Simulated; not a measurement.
# Rh(110) / 3 layers Al(110) / Rh(110): resistance against film thickness

How does the resistance across the layers grow with the film in Rh(110) / 3 layers Al(110) / Rh(110)?

Calculated with an electronic-structure code; plane-wave DFT, PBE, PAW files; ballistic transport by layer matching (Landauer), zero bias; PAW set soft_1.

## 1. Starting point

The cell holds 16 atoms: 13 Rh and 3 Al. Cell: a = 2.689 Å, b = 3.803 Å, c = 22.344 Å, α = 90.0°, β = 90.0°, γ = 90.0°. It derives from Rh and Al. Regions: lead, 13 atoms (13 Rh); films, 3 atoms (3 Al). The structure is stacked along c, and the current runs across the ab planes.

## 2. With 3 layers

The film is laid into the lead at the lead's in-plane lattice, and the cell closes on the lead's own image. The mesh across the current, 28×20, is finer than the density's, because channels open and close sharply across the zone. Energies from -1 to 1 eV in steps of 0.036 eV cover the slope of the Fermi function at 300 K, so the program can form a conductance.

File input.yaml:

```yaml
crystal:
  lattice:
    - [2.6891977995, 0.0, 0.0]
    - [0.0, 3.8031, 0.0]
    - [0.0, 0.0, 22.3439991757]
  atoms:
    - { symbol: Rh, position: [0.0, 0.0, 0.0300885909] }
    - { symbol: Rh, position: [0.5, 0.5, 0.0902657726] }
    - { symbol: Rh, position: [0.0, 0.0, 0.1504429544] }
    - { symbol: Rh, position: [0.5, 0.5, 0.2106201362] }
    - { symbol: Rh, position: [0.0, 0.0, 0.2707973179] }
    - { symbol: Rh, position: [0.5, 0.5, 0.3309744997] }
    - { symbol: Al, position: [0.0, 0.0, 0.3973458634] }
    - { symbol: Al, position: [0.5, 0.5, 0.4699114091] }
    - { symbol: Al, position: [0.0, 0.0, 0.5424769548] }
    - { symbol: Rh, position: [0.5, 0.5, 0.6088483185] }
    - { symbol: Rh, position: [0.0, 0.0, 0.6690255003] }
    - { symbol: Rh, position: [0.5, 0.5, 0.7292026821] }
    - { symbol: Rh, position: [0.0, 0.0, 0.7893798638] }
    - { symbol: Rh, position: [0.5, 0.5, 0.8495570456] }
    - { symbol: Rh, position: [0.0, 0.0, 0.9097342274] }
    - { symbol: Rh, position: [0.5, 0.5, 0.9699114091] }
kpoints:
  mp_grid: { grid: [14, 10, 2] }
hamiltonian:
  xc: pbe
  pseudopotentials: { kind: paw, paw: { folder: soft_1 } }
scf:
  occupations: { method: fermi_dirac, width: 0.1 }
output:
  transmission: { leads: [[0, 1]], kmesh: [28, 20], e_range: [-1.0, 1.0], de: 0.036 }
  write_potential: true
  write_density: true
  volumetric_format: npy
  elf: true
```

Launch:

```sh
> dft run input.yaml --threads 4 --pin off --max-ram 8192MiB --backend cpu --events-out ev --progress --plain --runs-dir out
```

Numbers of over 12 decimals in the logs are rounded to 6 here.

What it wrote:

```text
Engine: dft, x86_64-unknown-linux-gnu
Pseudopotentials: kind: paw
Pseudopotential: Rh, paw, valence charge 17, recommended cutoff 420 eV (normal), soft_1/Rh.paw
Pseudopotential: Al, paw, valence charge 3, recommended cutoff 420 eV (normal), soft_1/Al.paw
Functional definition: PBE
  parameter kappa = 0.804
  parameter beta = 0.066725
  exchange = pbe_x(kappa = kappa, mu = beta*pi^2/3)
  correlation = pbe_c(beta = beta)
Crystal: 16 atoms, lattice volume = 228.519 Å³
Basis set: ecut = 420 eV, 4483 PW (Γ)
Bands: 138, of which v1, the nominal top of the filled ones, is band 115 counted from 1 (114 counted from 0)
Symmetry: 8 space group operations
Space group: Pmmm (ITA 47), of the structure as read, at distance tolerance 6.1e-5 Å
k-points: 96 of 280
Non-local potential: Rh, projectors of the file, l = 0: 3, l = 1: 2, l = 2: 2, l = 3: 1
Non-local potential: Al, projectors of the file, l = 0: 2, l = 1: 2, l = 2: 1
PAW form: soft (Blöchl's): semilocal exchange-correlation on the pseudo side does not see the compensation charge
PAW one-centre angular grid: Rh, 590 points (default); XC on 64 Gauss nodes
PAW one-centre angular grid: Al, 110 points (default); XC on 64 Gauss nodes
Initial density: superposition of atomic densities (chi_scale 0.1, normalization cell, long waves of neutral atoms (reshape's long-wave potential 6.73 eV rms, cloud 2.63 Å wide))
Initial wavefunctions: pseudopotential atomic-orbital guess
Functional: x = pbe(κ = 0.804, μ = 0.219515), c = pbe(β = 0.066725)
SCF iter   1: F=—  HF=-84861.223696 eV  |F-HF|=—  |Δ(HF+E_count)|=         —  Δρ=1.19e-1  dr2=1.31e2  ethr=3.10e-3  ⟨swp⟩=5.3  Hψ=42579  notcnv=0  defer=39
preconditioner: auto → Kerker (q_TF=auto, 2.731 Å⁻¹)  [metal: Δε(μ)=0.001 eV  Ē_g=5.602 eV  σ=0.100 eV  W_gap=0.00  n_scr=70 (ndim 8)  ℏωp=27.6 eV  f_vac=0.000  D(μ)=15.81/eV (n_scr^D=186)]
SCF iter   2: F=—  HF=-84853.970073 eV  |F-HF|=—  |Δ(HF+E_count)|=    7.25e0  Δρ=5.36e-2  dr2=3.44e1  ethr=3.10e-3  ⟨swp⟩=2.0  Hψ=22904  notcnv=0  defer=211
SCF iter   3: F=—  HF=-84852.284170 eV  |F-HF|=—  |Δ(HF+E_count)|=    1.69e0  Δρ=9.11e-3  dr2=1.19e0  ethr=3.10e-3  ⟨swp⟩=2.3  Hψ=21798  notcnv=0  defer=242
SCF iter   4: F=—  HF=-84852.250142 eV  |F-HF|=—  |Δ(HF+E_count)|=   3.40e-2  Δρ=1.83e-3  dr2=1.04e-1  ethr=5.17e-4  ⟨swp⟩=1.1  Hψ=14814  notcnv=0  defer=244
SCF iter   5: F=—  HF=-84852.246934 eV  |F-HF|=—  |Δ(HF+E_count)|=   3.21e-3  Δρ=7.19e-4  dr2=8.25e-3  ethr=4.52e-5  ⟨swp⟩=1.0  Hψ=13021  notcnv=0  defer=244
SCF iter   6: F=—  HF=-84852.246586 eV  |F-HF|=—  |Δ(HF+E_count)|=   3.48e-4  Δρ=2.07e-4  dr2=1.89e-4  ethr=3.59e-6  ⟨swp⟩=1.0  Hψ=12968  notcnv=0  defer=244
SCF iter   7: F=—  HF=-84852.246574 eV  |F-HF|=—  |Δ(HF+E_count)|=   1.16e-5  Δρ=5.07e-5  dr2=3.90e-5  ethr=8.22e-8  ⟨swp⟩=2.1  Hψ=16049  notcnv=0  defer=244
SCF iter   8: F=—  HF=-84852.246084 eV  |F-HF|=—  |Δ(HF+E_count)|=   4.90e-4  Δρ=1.32e-5  dr2=1.67e-6  ethr=1.70e-8  ⟨swp⟩=1.0  Hψ=13010  notcnv=0  defer=244
SCF iter   9: F=—  HF=-84852.246084 eV  |F-HF|=—  |Δ(HF+E_count)|=   4.54e-8  Δρ=5.23e-6  dr2=8.02e-7  ethr=7.25e-10  ⟨swp⟩=1.0  Hψ=12944  notcnv=0  defer=244
SCF iter  10: F=-84852.246084 eV  HF=-84852.246084 eV  |F-HF|=2.94e-8  |Δ(HF+E_count)|=   7.83e-9  Δρ=1.30e-6  dr2=3.03e-8  ethr=4.35e-11  ⟨swp⟩=6.3  Hψ=33353  notcnv=0
SCF 1 converged in 10 iterations: F = -84852.246084 eV  dr2 = 3.03e-8
  greatest PAW one-centre occupation: 1.000 electrons in one spin orbital (limit 2), on the Rh atom at site 14 (counted from 0), in its partial waves of l = 0
transmission: 696 of 6930 steps passed
transmission: 1386 of 6930 steps passed
[...]
transmission: 6930 of 6930 steps passed
SCF converged after 10 iterations
Free energy (F): -84852.246084 eV
Harris-Foulkes:  -84852.246084 eV  (|F-HF|=2.94e-8)
Internal energy: -84851.617759 eV  (E = F + TS)
E sigma→0 (E₀):  -84851.931922 eV
Entropy (-TS):   -0.628325 eV (-39.270 meV/atom)
Fermi energy:    19.165311 eV
--- Per-component energies (eV) ---
  E_band       = -1669.600411
  E_kinetic    = 7056.340629
  E_local      = -75560.335087  (includes V_loc(G=0)·N_el)
  E_nonlocal   = 3906.849571
  E_hartree    = 35038.781650
  E_xc         = -2738.259306
  E_vxc        = -3382.094956  (∫ρ·V_xc dr)
  E_paw        = -48252.124953  (= ΣΔE_a)
  E_vpaw       = -3767.938412  (= ΣTr[D̂ρ^β])
  E_aug_tail   = 0.001200  (compensation charges beyond the density's cutoff)
  E_ewald      = -4302.871464
  E_smearing   = -0.628325  (= −TS)
  E_closure    = -0.000000  (closes the sum)
  Σ components = -84852.246084   (vs F -84852.246084, Δ=0.00e0)
--- Band table (eV; the first three rows and the last of 96) ---
  k-point 0: bands = [... 111 lower, 18.4923, 18.5494, 18.6315, 18.8754, 18.9172, 19.0647, 19.3264, 19.3347, ... 19 higher]
  k-point 1: bands = [... 111 lower, 18.4728, 18.4931, 18.6314, 18.8102, 18.9165, 19.0647, 19.1551, 19.3269, ... 19 higher]
  k-point 2: bands = [... 111 lower, 18.4886, 18.5012, 18.7189, 18.7971, 18.8298, 18.9110, 19.1285, 19.2134, ... 19 higher]
  k-point 95: bands = [... 111 lower, 19.5846, 19.5941, 19.5998, 19.6200, 19.6931, 19.7217, 19.7262, 19.7332, ... 19 higher]
--- Transmission ---
  basis      : 89 plane waves across, 42 finite elements along
  points     : 165, standing for a mesh of 28 x 20
  filling    : by the input's occupations and mesh, since the crystals that have channels conduct as metals do. If one of these is a semiconductor, that mesh has misplaced its level
  energies   : 56 from -1.000000 to 0.980000 eV about the Fermi level, 0.036000 eV apart; the leads are filled to 0.000000 eV, and channels, transmission and decay are at 0.008000 eV
  crystal 0  : Rh2, at the sites [0, 1], period 2.6892 Å, over 17.48 Å; its Hamiltonian steps by up to 16.9 meV
    offset         : up to 0.0000 Å between an atom of the period and one for which it stands
    filled         : 3.7 meV under the level at which it is neutral
    channels       : 3.089286e0 a spin
    conductance    : 2.3072e15 S/m² at 300 K; may be off by some 0.0 % by where its bands' edges are placed, 3.4 % from the k-mesh, 0.1 % from the distance to neutral
    slowest decay  : 0.0192 /Å at (0.3929, 0.3500)
  junction   : crystal 0 to crystal 0, -0.00 to 19.65 Å
    transmission   : 1.018569e0 a spin
    conductance    : 7.7211e14 S/m² at 300 K (7.5942e14 on every other point, 7.7080e14 on every other energy)
    error estimate : 0.2 % from the energy spacing and 0.1 % from band edges of the leads and from resonances (wavevectors taken as independent; lower de), 4.5 % from the k-mesh, 6.2 % from the steps of its leads' Hamiltonians or their offsets (lay more layers), 0.0 % from the distance to neutral
    resistance     : 8.6179e-4 Ω µm² beyond half of each lead's own
```

It took 5.9 min on 4 threads of Intel Xeon 6975P-C (Granite Rapids), shared host; peak memory 2.2 GiB.

The column dr2 measures how far the density is from self-consistency, as an energy; F and HF (Harris–Foulkes) agree once it is small.

Numbers from this step:

* free energy: -84852.2461 eV
* energy at zero smearing: -84851.9319 eV
* Fermi energy: 19.17 eV
* cell area: 10.23 Å²
* step of the lead's potential: 16.9 meV
* ballistic conductance of the lead: 2.31e15 S/m²
* estimated errors of the lead's conductance: 0, 3.4, 0.1 % (band edges, k-mesh, distance from neutral)
* lead conductance per cell: 3.045 G₀
* conductance of the junction: 7.72e14 S/m²
* junction conductance per cell: 1.019 G₀
* estimated errors of the junction's conductance: 0.2, 0.1, 4.5, 6.2, 0 % (energy step, band edges, k-mesh, leads' steps, distance from neutral)
* area resistance that the stack adds (contact term taken off, spin by spin): 0.8618 fΩ m²

Per spin. Table of transmission, zone mean by energy, zero at the Fermi level:

```
energy (eV)  transmission, zone mean
     -1.000                    0.905
     -0.928                    0.871
     -0.856                    0.915
     -0.784                    0.921
     -0.712                    0.897
     -0.676                    0.880
     -0.604                    0.911
     -0.532                    0.931
     -0.460                    0.951
     -0.388                    0.998
     -0.316                     1.01
     -0.280                     1.02
     -0.244                     1.00
     -0.172                    0.991
     -0.100                     1.02
     -0.028                     1.02
      0.008                     1.02
      0.080                     1.03
      0.152                     1.06
      0.224                     1.05
      0.296                     1.03
      0.368                    0.982
      0.440                    0.957
      0.512                    0.927
      0.584                    0.919
      0.656                    0.909
      0.692                    0.877
      0.764                    0.859
      0.836                    0.826
      0.908                    0.799
      0.980                    0.774
```

Per spin. The open channels, zone mean, lead by energy, zero at the Fermi level:

energy (eV), open channels, zone mean, lead and a bar from the least value:
```
   -1.000       2.99 ##########################
   -0.928       2.95 #########################
   -0.856       2.95 #########################
   -0.784       2.89 ########################
   -0.712       2.88 ########################
   -0.676       2.85 ########################
   -0.604       2.85 ########################
   -0.532       2.91 #########################
   -0.460       2.88 ########################
   -0.388       2.87 ########################
   -0.316       2.92 #########################
   -0.244       2.91 #########################
   -0.172       2.93 #########################
   -0.100       3.01 ##########################
   -0.028       3.01 ##########################
    0.008       3.09 ###########################
    0.080       3.07 ###########################
    0.152       3.22 #############################
    0.224       3.26 ##############################
    0.296       3.26 ##############################
    0.368       3.29 ##############################
    0.440       3.26 ##############################
    0.512       3.04 ##########################
    0.584       2.59 ####################
    0.656       2.17 ##############
    0.692       2.01 ############
    0.764       1.72 ########
    0.836       1.53 #####
    0.908       1.45 ####
    0.980       1.18
```

Transmission over k1 and k2. At 0.0080 eV from the Fermi level.

Values, 12 rows by 16 columns, each cell a mean:
```
0.82 0.25 0.51 1.25 1.50 1.91 1.62 1.42 1.22 1.50 1.79 1.89 1.33 0.88 0.37 0.36
0.00 0.02 0.24 0.94 1.46 1.70 1.82 1.44 1.36 1.70 1.79 1.62 1.27 0.62 0.08 0.01
0.30 0.35 0.42 0.76 1.24 1.39 1.50 1.35 1.06 1.54 1.45 1.34 1.11 0.54 0.31 0.40
0.45 0.69 0.89 0.72 1.31 1.42 1.50 1.24 1.12 1.36 1.46 1.41 1.12 0.65 0.95 0.51
0.74 0.61 0.41 0.57 1.49 1.37 1.42 1.14 0.99 1.31 1.40 1.41 1.20 0.38 0.51 0.68
0.92 0.83 0.66 0.30 0.85 0.81 0.92 1.34 1.28 1.22 0.83 0.82 0.64 0.39 0.76 0.88
0.86 0.71 0.50 0.35 1.33 1.20 1.26 1.18 1.06 1.26 1.23 1.23 1.00 0.28 0.61 0.79
0.51 0.59 0.68 0.76 1.39 1.43 1.48 1.19 1.03 1.35 1.45 1.44 1.16 0.65 0.68 0.53
0.49 0.63 0.76 0.71 1.29 1.40 1.43 1.25 1.13 1.38 1.42 1.37 1.14 0.58 0.75 0.59
0.00 0.05 0.18 0.85 1.30 1.54 1.76 1.48 1.21 1.77 1.67 1.45 1.13 0.54 0.06 0.04
0.27 0.09 0.37 1.09 1.59 1.86 1.75 1.40 1.31 1.49 1.85 1.82 1.41 0.73 0.21 0.12
1.43 0.38 0.64 1.43 1.66 1.34 1.77 1.43 1.20 1.74 1.71 1.47 1.53 1.07 0.49 0.77
```
Columns: k1 (b1) from -0.5 to 0.464; rows upwards: k2 (b2) from -0.5 to 0.45.

Open channels over k1 and k2. At 0.0080 eV from the Fermi level.

Ten even steps from '_' (0.00) to '@' (6.00):
```
--....********++******++****@@****++******++********....
______--**++************++++**++++************++**--____
________******************++++++******************______
____......****************------****************......__
--......++--------------**********--------------++......
****++++++------------**************------------++++++**
********++------------**++******++**------------++******
@@@@@@**--++----------++**********++----------++--**@@@@
@@@@@@@@**++----------++**********++----------++**@@@@@@
@@@@@@@@**%%**------++++**********++++------**%%**@@@@@@
@@@@@@@@**++----------++**********++----------++**@@@@@@
@@@@@@**--++----------++**********++----------++--**@@@@
********++------------**++******++**------------++******
****++++++------------**************------------++++++**
--......++--------------**********--------------++......
____......****************------****************......__
________******************++++++******************______
______--**++************++++**++++************++**--____
--....********++******++****@@****++******++********....
----__************--******@@@@@@******--************__--
```
Columns: k1 (b1) from -0.5 to 0.464; rows upwards: k2 (b2) from -0.5 to 0.45.

Valence density in the ca plane at fractional y = 0.000, with atoms of Rh and Al within 0.2 Å of it. It is the smooth field of the valence electrons, not physical close to the nuclei.

Ten even steps from '0' (0 e/Å³) to '9' (13 e/Å³), each cell a mean:
```
37740001586100037730000000000000000000015851
13310000232000013310000000000000000000002320
00000000000000000000000000000000000000000000
00000000000000000000000000000000000000000000
00000000000000000000000000000000000000000000
01110000121000001100000000000000000000001210
25530001464100025520000000000000000000014641
38951002697200149940000000000000000000027972
```
Columns run along c (16.0 Å, from fractional 0.01 to 0.72 of the cell), rows up along a (2.7 Å). Atoms in or near the plane, at fractional coordinates: Rh at (0.03, 0.00), Rh at (0.15, 0.00), Rh at (0.27, 0.00), Al at (0.40, 0.00), Al at (0.54, 0.00), Rh at (0.67, 0.00).

ELF in the ca plane at fractional y = 0.000, with atoms of Rh and Al within 0.2 Å of it. It is the smooth field of the valence electrons, not physical close to the nuclei.

Values, 5 rows by 16 columns, each cell a mean:
```
0.63 0.44 0.34 0.67 0.31 0.47 0.62 0.31 0.22 0.24 0.44 0.34 0.14 0.35 0.51 0.59
0.32 0.25 0.22 0.34 0.21 0.26 0.31 0.24 0.46 0.52 0.32 0.48 0.50 0.29 0.27 0.30
0.24 0.21 0.20 0.25 0.20 0.22 0.24 0.21 0.51 0.58 0.28 0.49 0.59 0.25 0.22 0.23
0.44 0.32 0.26 0.47 0.24 0.33 0.43 0.26 0.38 0.43 0.36 0.45 0.36 0.31 0.36 0.40
0.68 0.47 0.37 0.71 0.33 0.52 0.67 0.33 0.22 0.24 0.47 0.30 0.18 0.36 0.56 0.64
```
Columns run along c (16.0 Å, from fractional 0.01 to 0.72 of the cell), rows up along a (2.7 Å). Atoms in or near the plane, at fractional coordinates: Rh at (0.03, 0.00), Rh at (0.15, 0.00), Rh at (0.27, 0.00), Al at (0.40, 0.00), Al at (0.54, 0.00), Rh at (0.67, 0.00).

Electrostatic potential energy in the ca plane at fractional y = 0.000, with atoms of Rh and Al within 0.2 Å of it. With pseudopotentials it is smooth inside the atoms' cores, unlike the true potential.

Ten even steps from '0' (-58 eV) to '9' (22 eV), each cell a mean:
```
30026985101589720037997899789997899789851015
63358997434799853368998777799998777899974347
87789999877999987789999888999999888999998789
99999999999999999999999999999999999999999999
98899999988999998899999988999999988999999899
75569998645899975579999877899998777899985468
41137996212699731148998788789998798799962126
20016984000489620027997899789997899789840004
```
Columns run along c (16.0 Å, from fractional 0.01 to 0.72 of the cell; values clipped at the 3rd and 97th percentile), rows up along a (2.7 Å). Atoms in or near the plane, at fractional coordinates: Rh at (0.03, 0.00), Rh at (0.15, 0.00), Rh at (0.27, 0.00), Al at (0.40, 0.00), Al at (0.54, 0.00), Rh at (0.67, 0.00).

The lead's potential steps by 17 meV from period to period, small in itself. The program estimates the junction's conductance to 4.5 % from the k-mesh, 0 % from the leads' distance from neutral and 6.2 % from their steps.

By hand: 1/G − 1/G_lead = 1/0.7721 − 1/2.307 = 0.862 fΩ m² with G in 10¹⁵ S/m².

[end of part 1 of 3]

[Logs are printed without paths, hosts, clocks, repeated set-up lines and the standing remarks that a program may print on its own settings, such as how far it seeks lower states.]

[Hosts, paths, dates, database ids (printed as entryN), source tags and the programs' standing remarks are cut or masked in the printed files.]
